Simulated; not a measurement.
# Dielectric response of CaF2 (111) films, part 2 of 6

Aim: the electronic and static ε of fluorite CaF2 (111) from films of several thicknesses in a field.

Plane-wave DFT, PBE, built-in PAW (the session's first sound run).

So far. Step 2 (Relaxing the film, 6 atoms, units 2): The gap is 6.62 eV, with the valence edge 8.10 eV and the conduction edge 1.49 eV under the upper vacuum level.

## (3) The relaxed film, single point, 6 atoms, units 2

The film was relaxed beforehand; a single point on the relaxed positions gives its levels and potential.

Contents of input.yaml:

```yaml
crystal:
  lattice:
    - [3.8608030283, -2.9e-09, 0.0]
    - [-1.9304015116, 3.3435535029, 0.0]
    - [0.0, 0.0, 22.7284987047]
  atoms:
    - { symbol: F, position: [0.6666666667, 0.3333333333, 0.3935778194] }
    - { symbol: Ca, position: [0.3333333333, 0.6666666667, 0.4299850704] }
    - { symbol: F, position: [0.0, 0.0, 0.465935651] }
    - { symbol: F, position: [0.3333333333, 0.6666666667, 0.5340643439] }
    - { symbol: Ca, position: [0.0, 0.0, 0.5700149327] }
    - { symbol: F, position: [0.6666666667, 0.3333333333, 0.6064221826] }
kpoints:
  mp_grid: { grid: [12, 12, 1] }
hamiltonian:
  xc: pbe
scf:
  occupations: { method: fixed }
  convergence: { dr2_threshold: 1.0e-09 }
efield:
  axis: 3
  dipole_correction: true
  ramp_position: 0.97
  ramp_width: 0.06
output:
  eigenvalues: true
  write_potential: true
  write_density: true
  volumetric_format: npy
```

On the command line:

```bash
dft run input.yaml --threads 4 --pin off --max-ram 16384MiB --backend cpu --events-out ev --progress --plain --runs-dir out
```

Numbers of over 12 decimals in the logs are rounded to 6 here.

Output:

```text
[...]
Crystal: 6 atoms, lattice volume = 293.398 Å³
Basis set: ecut = 420 eV, 5787 PW (Γ)
Bands: 30, of which v1, the nominal top of the filled ones, is band 24 counted from 1 (23 counted from 0)
Symmetry: 6 space group operations
k-points: 19 of 144 (time reversal used)
[...]
SCF iter   1: F=—  HF=-6879.059187 eV  |F-HF|=—  |Δ(HF+E_count)|=         —  Δρ=6.50e-4  dr2=4.83e-3  ethr=1.77e-3  p=0.000 e·Å  D=6.97e-8 V/Å  ΔV_dip=-0.00 eV  dr2_dipole=4.65e-11  V_vac-E_F(+/−)=7.93/7.93 eV  ⟨swp⟩=6.9  Hψ=2550  notcnv=0  defer=68
[...]
SCF iter   8: F=-6879.060012 eV  HF=-6879.060012 eV  |F-HF|=6.37e-11  |Δ(HF+E_count)|=   1.68e-8  Δρ=3.17e-7  dr2=1.69e-10  ethr=2.08e-12  p=-0.000 e·Å  D=-1.06e-7 V/Å  ΔV_dip=0.00 eV  dr2_dipole=1.47e-13  V_vac-E_F(+/−)=8.10/8.10 eV  ⟨swp⟩=29.6  Hψ=3699  notcnv=0
SCF 1 converged in 8 iterations: F = -6879.060012 eV  dr2 = 1.69e-10
[...]
SCF converged after 8 iterations
Free energy (F): -6879.060012 eV
[...]
Internal energy: -6879.060012 eV  (E = F + TS)
E sigma→0 (E₀):  -6879.060012 eV
Fermi energy:    -4.900959 eV
Dipole field:    D = 0.000000 V/Å  (p = 0.000001 e·Å, saw-weighted, corrected)
Work function:   Φ+ = 8.1046 eV   Φ− = 8.1046 eV
[...]
--- Band table (eV; the first three rows and the last of 19) ---
  k-point 0: bands = [... 20 lower, -5.2869, -5.1929, -5.1084, -5.1084, 1.7172, 2.1163, 3.1995, 3.7825, ... 2 higher]
  k-point 1: bands = [... 20 lower, -5.2886, -5.1580, -5.1133, -5.1111, 1.8385, 2.2046, 3.2972, 3.7951, ... 2 higher]
  k-point 2: bands = [... 20 lower, -5.2505, -5.1332, -5.1199, -5.0718, 2.1699, 2.4593, 3.5706, 3.7198, ... 2 higher]
  k-point 18: bands = [... 20 lower, -5.1669, -5.1669, -5.1125, -4.9361, 3.5107, 3.8103, 3.8103, 4.1194, ... 2 higher]
```

Run time: 5.2 s. Hardware: 4 threads of Arm Neoverse V1, shared host; peak memory 0.57 GiB; 20 s of CPU time.

Numbers from this step:

```yaml
gap_on_the_k_mesh: 6.618 eV
dipole_along_the_normal: 5.19e-7 e·Å
electron_affinity_upper_face: 1.486 eV
```

Running mean over 3.152 Å of the planar mean; the ramp of the sawtooth is left out. Table of electron's electrostatic potential energy less the highest filled level by z:

```
z (Å)  electron's electrostatic potential energy less the highest filled level (eV)
    3                                                                          8.10
    4                                                                          8.10
    5                                                                          8.10
    6                                                                          8.09
    7                                                                          7.68
    8                                                                          4.67
    9                                                                          1.00
   10                                                                        -0.157
   11                                                                       -0.0908
   12                                                                       -0.0937
   13                                                                        -0.134
   14                                                                          1.88
   15                                                                          5.70
   16                                                                          7.96
   17                                                                          8.10
   18                                                                          8.10
   19                                                                          8.10
```

The gap is 6.62 eV, with the valence edge 8.10 eV and the conduction edge 1.49 eV under the upper vacuum level.

## (4) Atoms held, 6 atoms, units 2, field 0.05 V/Å

A sawtooth potential applies the field, turning back in the middle of the vacuum. With the dipole correction the typed value is the field outside the slab. The induced dipole is small, so the SCF threshold is tight.

Changes to input.yaml since step 3:

```diff
@@ -18,3 +18,3 @@
   occupations: { method: fixed }
-  convergence: { dr2_threshold: 1.0e-09 }
+  convergence: { dr2_threshold: 1.0e-10 }
 efield:
@@ -24,4 +24,4 @@
   ramp_width: 0.06
+  amplitude: 0.05
 output:
-  eigenvalues: true
   write_potential: true
```

Output:

```text
[...]
Crystal: 6 atoms, lattice volume = 293.398 Å³
Basis set: ecut = 420 eV, 5787 PW (Γ)
Bands: 30, of which v1, the nominal top of the filled ones, is band 24 counted from 1 (23 counted from 0)
Symmetry: 6 space group operations
k-points: 19 of 144 (time reversal used)
[...]
SCF iter   1: F=—  HF=-6882.313888 eV  |F-HF|=—  |Δ(HF+E_count)|=         —  Δρ=6.03e-2  dr2=1.09e1  ethr=3.10e-3  p=0.024 e·Å  D=1.51e-2 V/Å  ΔV_dip=-0.34 eV  dr2_dipole=1.60e-4  V_vac-E_F(+/−)=13.96/13.27 eV  ⟨swp⟩=6.8  Hψ=2421  notcnv=0  defer=69
[...]
SCF iter  12: F=-6879.060347 eV  HF=-6879.060347 eV  |F-HF|=1.64e-11  |Δ(HF+E_count)|=  1.40e-10  Δρ=1.21e-7  dr2=1.14e-11  ethr=1.00e-12  p=0.013 e·Å  D=8.26e-3 V/Å  ΔV_dip=-0.19 eV  dr2_dipole=1.28e-15  V_vac-E_F(+/−)=8.50/7.65 eV  ⟨swp⟩=23.8  Hψ=3416  notcnv=0
SCF 1 converged in 12 iterations: F = -6879.060347 eV  dr2 = 1.14e-11
[...]
SCF converged after 12 iterations
[...]
Free energy (F): -6879.060347 eV
[...]
Internal energy: -6879.060347 eV  (E = F + TS)
E sigma→0 (E₀):  -6879.060347 eV
Fermi energy:    -4.890609 eV
Dipole field:    D = 0.008257 V/Å  (p = 0.013389 e·Å, saw-weighted, corrected)
Work function:   not extracted (applied field tilts the vacuum); planar V_es + V_field profile in the machine report
[...]
--- Band table (eV; the first three rows and the last of 19) ---
  k-point 0: bands = [... 20 lower, -5.2954, -5.1775, -5.0995, -5.0995, 1.6936, 2.1336, 3.1111, 3.7546, ... 2 higher]
  k-point 1: bands = [... 20 lower, -5.2984, -5.1477, -5.1050, -5.1014, 1.8124, 2.2247, 3.2081, 3.7732, ... 2 higher]
  k-point 2: bands = [... 20 lower, -5.2606, -5.1260, -5.1177, -5.0586, 2.1367, 2.4872, 3.4908, 3.6943, ... 2 higher]
  k-point 18: bands = [... 20 lower, -5.1817, -5.1422, -5.1223, -4.9254, 3.5098, 3.7779, 3.8353, 4.0913, ... 2 higher]
```

Elapsed: 6 s, on 4 threads; peak memory 0.57 GiB; 23 s of CPU time.

This step gave:

```
gap on the k-mesh       : 6.584 eV
dipole along the normal : 0.01339 e·Å
```

The dipole is 0.0134 e·Å, and the gap on the mesh 6.584 eV.

## (5) Single point, 6 atoms, units 2, field -0.05 V/Å

Changes to input.yaml since step 4:

```diff
@@ -24,3 +24,3 @@
   ramp_width: 0.06
-  amplitude: 0.05
+  amplitude: -0.05
 output:
```

Output:

```text
[...]
Crystal: 6 atoms, lattice volume = 293.398 Å³
Basis set: ecut = 420 eV, 5787 PW (Γ)
Bands: 30, of which v1, the nominal top of the filled ones, is band 24 counted from 1 (23 counted from 0)
Symmetry: 6 space group operations
k-points: 19 of 144 (time reversal used)
[...]
k-point 0: bands = [... 20 lower, -5.2954, -5.1775, -5.0995, -5.0995, 1.6936, 2.1336, 3.1111, 3.7546, ... 2 higher]
  k-point 1: bands = [... 20 lower, -5.2984, -5.1477, -5.1050, -5.1014, 1.8124, 2.2247, 3.2081, 3.7732, ... 2 higher]
  k-point 2: bands = [... 20 lower, -5.2606, -5.1260, -5.1177, -5.0586, 2.1367, 2.4872, 3.4908, 3.6943, ... 2 higher]
  k-point 18: bands = [... 20 lower, -5.1817, -5.1422, -5.1223, -4.9254, 3.5098, 3.7779, 3.8353, 4.0913, ... 2 higher]
[key lines of the parts left out:]
SCF converged after 12 iterations
Free energy (F): -6879.060347 eV
Fermi energy:    -4.890609 eV
Dipole field:    D = -0.008257 V/Å  (p = -0.013389 e·Å, saw-weighted, corrected)
```

Elapsed: 6 s, on 4 threads; peak memory 0.57 GiB; 23 s of CPU time.

The dipole is -0.0134 e·Å, and the gap on the mesh 6.584 eV.

## (6) Response with the atoms held, 6 atoms, units 2

This step: plane-wave DFT, PBE, built-in PAW; response to a field along the normal, atoms held.

The two fields give this film's response with the atoms held: the electronic part.

Numbers from this step:

```yaml
equivalent_conductor_thickness_p_eps_0ae: 3.754 Å
distance_between_the_outer_atoms: 4.838 Å
thickness: 6.305 Å
```

Local field over the applied field, running mean. From the potentials at -0.05 and 0.05 V/Å; running mean over 3.152 Å, taken twice. Local field over applied field against z:

```
z (Å)  local field over applied field
  4.0                           1.000
  4.5                           0.998
  5.0                           0.994
  5.5                           0.983
  6.0                           0.960
  6.5                           0.924
  7.0                           0.871
  7.5                           0.804
  8.0                           0.728
  8.5                           0.650
  9.0                           0.578
  9.5                           0.520
 10.0                           0.478
 10.5                           0.451
 11.0                           0.437
 11.5                           0.435
 12.0                           0.444
 12.5                           0.464
 13.0                           0.499
 13.5                           0.549
 14.0                           0.616
 14.5                           0.692
 15.0                           0.770
 15.5                           0.842
 16.0                           0.902
 16.5                           0.946
 17.0                           0.974
 17.5                           0.990
 18.0                           0.997
 18.5                           0.999
```

The induced electron density oscillates, so the rows of the table below give means over windows of 0.5 Å about each position, cut where the curve ends. Its maxima inside the range that stand out by 2 % of the span (Å: e/Å³ per V/Å): 8.24: 0.00246, 9.09: 0.00213, 9.80: 5.7e-5, 10.80: 3.4e-4, 11.51: 1.8e-4, 12.36: 0.00178, 13.07: 6.1e-5, 13.92: -9.2e-4. Its minima: 8.81: 9.3e-4, 9.66: -6.1e-5, 10.37: -0.00178, 11.22: -1.8e-4, 11.93: -3.4e-4, 12.93: -5.7e-5, 13.64: -0.00213, 14.49: -0.00246.

Electrons, planar mean, per unit field. Induced electron density against z; means over each step:

```csv
z (Å),induced electron density (e/Å³ per V/Å)
4.0,1.9e-7
4.5,5.9e-7
5.0,2.3e-6
5.5,8.8e-6
6.0,3.1e-5
6.5,1.1e-4
7.0,3.3e-4
7.5,9.3e-4
8.0,0.00197
8.5,0.00185
9.0,0.00159
9.5,3.9e-4
10.0,-3.9e-4
10.5,-0.00114
11.0,3.4e-5
11.5,4.3e-5
12.0,3.3e-4
12.5,0.00110
13.0,-1.4e-5
13.5,-0.00136
14.0,-0.00139
14.5,-0.00227
15.0,-0.00137
15.5,-5.5e-4
16.0,-1.8e-4
16.5,-5.6e-5
17.0,-1.6e-5
17.5,-4.3e-6
18.0,-1.1e-6
18.5,-2.8e-7
```

By hand: between -0.05 and 0.05 V/Å the dipole changes by 0.02678 e·Å, a slope of 0.2678 e·Å²/V. A perfect conductor of thickness t has p = ε₀AEt, so t = 180.95 × 0.2678 / 12.909 = 3.75 Å (e/ε₀ = 180.95 V·Å, A in Å²).

The induced dipole is that of a conductor 3.75 Å thick.

## (7) Relaxing in the field, 6 atoms, field 0.05 V/Å

This step: plane-wave DFT, PBE, built-in PAW.

Now the atoms may follow the field. A weak field makes forces of meV/Å to tens of meV/Å, so the force tolerance is set well below the usual one.

Changes to input.yaml since step 5:

```diff
@@ -24,3 +24,6 @@
   ramp_width: 0.06
-  amplitude: -0.05
+  amplitude: 0.05
+relax:
+  f_tol: 0.0006
+  max_steps: 70
 output:
```

Output:

```text
[...]
Crystal: 6 atoms, lattice volume = 293.398 Å³
Basis set: ecut = 420 eV, 5787 PW (Γ), exchange–correlation on 54×54×320 points (8 copies of the dense FFT grid, shifted against one another)
Bands: 30, of which v1, the nominal top of the filled ones, is band 24 counted from 1 (23 counted from 0)
Symmetry: 6 space group operations
k-points: 19 of 144 (time reversal used)
[...]
SCF iter   1: F=—  HF=-6882.313803 eV  |F-HF|=—  |Δ(HF+E_count)|=         —  Δρ=6.03e-2  dr2=1.09e1  ethr=3.10e-3  p=0.024 e·Å  D=1.51e-2 V/Å  ΔV_dip=-0.34 eV  dr2_dipole=1.60e-4  V_vac-E_F(+/−)=13.96/13.27 eV  ⟨swp⟩=6.8  Hψ=2421  notcnv=0  defer=69
[...]
SCF iter  12: F=-6879.059946 eV  HF=-6879.059946 eV  |F-HF|=1.82e-12  |Δ(HF+E_count)|=  1.00e-10  Δρ=1.18e-7  dr2=1.17e-11  ethr=1.00e-12  p=0.013 e·Å  D=8.26e-3 V/Å  ΔV_dip=-0.19 eV  dr2_dipole=1.32e-15  V_vac-E_F(+/−)=8.50/7.65 eV  ⟨swp⟩=6.1  Hψ=2731  notcnv=0
SCF 1 converged in 12 iterations: F = -6879.059946 eV  dr2 = 1.17e-11
[...]
relax step   1: F+E_penalty+E_count = -6879.05994552 eV  Δ(F+E_penalty+E_count) = +0.000e0 eV  max|allowed force component| = 4.982e-2 eV/Å  Δτ_max = 0.0000 Å  (12 SCF iters, accepted)
[...]
SCF iter   8: F=-6879.060120 eV  HF=-6879.060120 eV  |F-HF|=7.73e-11  |Δ(HF+E_count)|=  2.12e-10  Δρ=1.42e-7  dr2=1.82e-11  ethr=1.00e-12  p=0.026 e·Å  D=1.63e-2 V/Å  ΔV_dip=-0.37 eV  dr2_dipole=5.16e-13  V_vac-E_F(+/−)=8.42/7.76 eV  ⟨swp⟩=7.0  Hψ=2905  notcnv=0
SCF 2 converged in 8 iterations: F = -6879.060120 eV  dr2 = 1.82e-11
relax step   2: F+E_penalty+E_count = -6879.06012017 eV  Δ(F+E_penalty+E_count) = -1.746e-4 eV  max|allowed force component| = 2.232e-2 eV/Å  Δτ_max = 0.0058 Å  (8 SCF iters, accepted)
SCF iter   1: F=—  HF=-6879.060142 eV  |F-HF|=—  |Δ(HF+E_count)|=         —  Δρ=7.26e-5  dr2=5.23e-5  ethr=1.45e-6  p=0.026 e·Å  D=1.63e-2 V/Å  ΔV_dip=-0.37 eV  dr2_dipole=1.82e-5  V_vac-E_F(+/−)=8.42/7.76 eV  ⟨swp⟩=3.9  Hψ=1252  notcnv=0  defer=76
[...]
SCF iter   7: F=-6879.060175 eV  HF=-6879.060175 eV  |F-HF|=1.36e-11  |Δ(HF+E_count)|=  1.85e-10  Δρ=1.62e-7  dr2=2.97e-11  ethr=1.00e-12  p=0.022 e·Å  D=1.38e-2 V/Å  ΔV_dip=-0.31 eV  dr2_dipole=4.37e-14  V_vac-E_F(+/−)=8.45/7.73 eV  ⟨swp⟩=6.9  Hψ=2900  notcnv=0
SCF 3 converged in 7 iterations: F = -6879.060175 eV  dr2 = 2.97e-11
relax step   3: F+E_penalty+E_count = -6879.06017471 eV  Δ(F+E_penalty+E_count) = -5.454e-5 eV  max|allowed force component| = 2.140e-3 eV/Å  Δτ_max = 0.0022 Å  (7 SCF iters, accepted)
[...]
relax step   4: F+E_penalty+E_count = -6879.06017524 eV  Δ(F+E_penalty+E_count) = -5.308e-7 eV  max|allowed force component| = 9.196e-4 eV/Å  Δτ_max = 0.0002 Å  (5 SCF iters, accepted)
SCF iter   1: F=—  HF=-6879.060176 eV  |F-HF|=—  |Δ(HF+E_count)|=         —  Δρ=8.23e-6  dr2=2.89e-7  ethr=7.99e-9  p=0.022 e·Å  D=1.38e-2 V/Å  ΔV_dip=-0.31 eV  dr2_dipole=1.16e-9  V_vac-E_F(+/−)=8.45/7.73 eV  ⟨swp⟩=2.1  Hψ=1113  notcnv=0  defer=76
[...]
SCF iter   5: F=-6879.060175 eV  HF=-6879.060175 eV  |F-HF|=2.91e-11  |Δ(HF+E_count)|=  2.27e-10  Δρ=1.48e-7  dr2=3.67e-11  ethr=1.00e-12  p=0.022 e·Å  D=1.38e-2 V/Å  ΔV_dip=-0.31 eV  dr2_dipole=1.86e-16  V_vac-E_F(+/−)=8.45/7.73 eV  ⟨swp⟩=7.0  Hψ=2899  notcnv=0
SCF 5 converged in 5 iterations: F = -6879.060175 eV  dr2 = 3.67e-11
relax step   5: F+E_penalty+E_count = -6879.06017545 eV  Δ(F+E_penalty+E_count) = -2.108e-7 eV  max|allowed force component| = 2.138e-4 eV/Å  Δτ_max = 0.0002 Å  (5 SCF iters, accepted)
NSCF: frozen V_eff on 19 k-points
the search or the solves at the SCF's close may have found levels that the self-consistency loop had missed (the run counts none). By its estimate they hold under 1e-12 electrons; where the run keeps them, the occupations were computed again with them
[...]
SCF converged after 5 iterations
[...]
Free energy (F): -6879.060175 eV
[...]
Internal energy: -6879.060175 eV  (E = F + TS)
E sigma→0 (E₀):  -6879.060175 eV
Fermi energy:    -4.902146 eV
Dipole field:    D = 0.013827 V/Å  (p = 0.022420 e·Å, saw-weighted, corrected)
Work function:   not extracted (applied field tilts the vacuum); planar V_es + V_field profile in the machine report
[...]
--- Forces (eV/Å), atoms counted from 1 ---
  atom   1  F      0.00000000     0.00000000    -0.00007798
  atom   2  Ca    -0.00000000     0.00000000    -0.00009538
  atom   3  F     -0.00000000     0.00000000    -0.00001045
  atom   4  F      0.00000000     0.00000000     0.00021343
  atom   5  Ca     0.00000000     0.00000000     0.00001555
  atom   6  F      0.00000000     0.00000000    -0.00004766
  max |Σ_I F_I| component: 2.49e-6 eV/Å
--- Band table (eV; the first three rows and the last of 19) ---
  k-point 0: bands = [... 20 lower, -5.2882, -5.1932, -5.1100, -5.1100, 1.7091, 2.1170, 3.1608, 3.7601, ... 2 higher]
  k-point 1: bands = [... 20 lower, -5.2899, -5.1586, -5.1149, -5.1125, 1.8298, 2.2061, 3.2581, 3.7785, ... 2 higher]
  k-point 2: bands = [... 20 lower, -5.2520, -5.1349, -5.1210, -5.0729, 2.1594, 2.4630, 3.5364, 3.7035, ... 2 higher]
  k-point 18: bands = [... 20 lower, -5.1741, -5.1628, -5.1141, -4.9375, 3.5067, 3.8077, 3.8087, 4.1087, ... 2 higher]
--- Relaxed structure (5 steps of the walk, 5 accepted, 0 SCFs on fresh bases) ---
  F+E_penalty+E_count = -6879.06017545 eV   max|allowed force component| = 2.138e-4 eV/Å
  atoms:
    - { symbol: F, position: [0.666667, 0.333333, 0.393412] }
    - { symbol: Ca, position: [0.333333, 0.666667, 0.430095] }
    - { symbol: F, position: [0, 0, 0.465891] }
    - { symbol: F, position: [0.333333, 0.666667, 0.534070] }
    - { symbol: Ca, position: [0, 0, 0.570173] }
    - { symbol: F, position: [0.666667, 0.333333, 0.606359] }
```

Wall time 16 s (4 threads); peak memory 0.55 GiB.

Hardly anything moved in the relaxation; the energy changed by under 0.2 meV an atom.

This step gave:

```yaml
gap_on_the_k_mesh: 6.611 eV
dipole_along_the_normal: 0.02242 e·Å
```

The relaxation took 5 steps and lowered the energy by 2.3e-4 eV; the largest force on the free atoms ends at 2.1e-4 eV/Å.

The dipole is 0.0224 e·Å, and the gap on the mesh 6.611 eV.

## (8) Field on, atoms free, 6 atoms, field -0.05 V/Å

The opposite sign, again from the field-free geometry; the difference of the two cancels what relaxes without a field.

Changes to input.yaml since step 7:

```diff
@@ -24,3 +24,3 @@
   ramp_width: 0.06
-  amplitude: 0.05
+  amplitude: -0.05
 relax:
```

Output:

```text
[...]
Crystal: 6 atoms, lattice volume = 293.398 Å³
Basis set: ecut = 420 eV, 5787 PW (Γ), exchange–correlation on 54×54×320 points (8 copies of the dense FFT grid, shifted against one another)
Bands: 30, of which v1, the nominal top of the filled ones, is band 24 counted from 1 (23 counted from 0)
Symmetry: 6 space group operations
k-points: 19 of 144 (time reversal used)
[...]
F+E_penalty+E_count = -6879.06017545 eV   max|allowed force component| = 2.141e-4 eV/Å
  atoms:
    - { symbol: F, position: [0.666667, 0.333333, 0.393641] }
    - { symbol: Ca, position: [0.333333, 0.666667, 0.429827] }
    - { symbol: F, position: [0, 0, 0.465930] }
    - { symbol: F, position: [0.333333, 0.666667, 0.534109] }
    - { symbol: Ca, position: [0, 0, 0.569905] }
    - { symbol: F, position: [0.666667, 0.333333, 0.606588] }
[key lines of the parts left out:]
SCF converged after 5 iterations
Free energy (F): -6879.060175 eV
Fermi energy:    -4.902146 eV
Dipole field:    D = -0.013827 V/Å  (p = -0.022420 e·Å, saw-weighted, corrected)
```

Elapsed: 15 s, on 4 threads; peak memory 0.55 GiB.

No atom moved by 0.005 Å in the relaxation.

The relaxation took 5 steps and lowered the energy by 2.3e-4 eV; the largest force on the free atoms ends at 2.1e-4 eV/Å.

The dipole is -0.0224 e·Å, and the gap on the mesh 6.611 eV.

## (9) Response with the atoms relaxed, 6 atoms, units 2

This step: plane-wave DFT, PBE, built-in PAW; response to a field along the normal, atoms relaxed.

The two relaxed runs give the static response.

This step gave:

| Quantity | Value |
| --- | --- |
| equivalent conductor thickness p/(ε₀AE) | 6.286 Å |
| distance between the outer atoms | 4.840 Å |

Local field over the applied field, running mean. From the potentials at -0.05 and 0.05 V/Å; running mean over 3.152 Å, taken twice. The local field over applied field by z:

```csv
z (Å),local field over applied field
4.0,0.999
4.5,0.998
5.0,0.991
5.5,0.961
6.0,0.942
6.5,0.924
7.0,0.819
7.5,0.669
8.0,0.527
8.5,0.412
9.0,0.302
9.5,0.152
10.0,0.0809
10.5,0.0693
11.0,0.0763
11.5,0.0826
12.0,0.0711
12.5,0.0714
13.0,0.106
13.5,0.234
14.0,0.367
14.5,0.468
15.0,0.603
15.5,0.751
16.0,0.887
16.5,0.940
17.0,0.948
17.5,0.980
18.0,0.996
18.5,0.999
```

The induced dipole is that of a conductor 6.29 Å thick.

(Part 2 of 6 ends here.)

[Logs are printed without paths, hosts, clocks, repeated set-up lines and the standing remarks that a program may print on its own settings, such as how far it seeks lower states.]

[Hosts, paths, dates, database ids (printed as entryN), source tags and the programs' standing remarks are cut or masked in the printed files.]

[Maps of the electrostatic potential energy from the program leave out the sawtooth potential of an applied field or a dipole correction, so their vacuum need not be flat; planar profiles and work functions include it.]
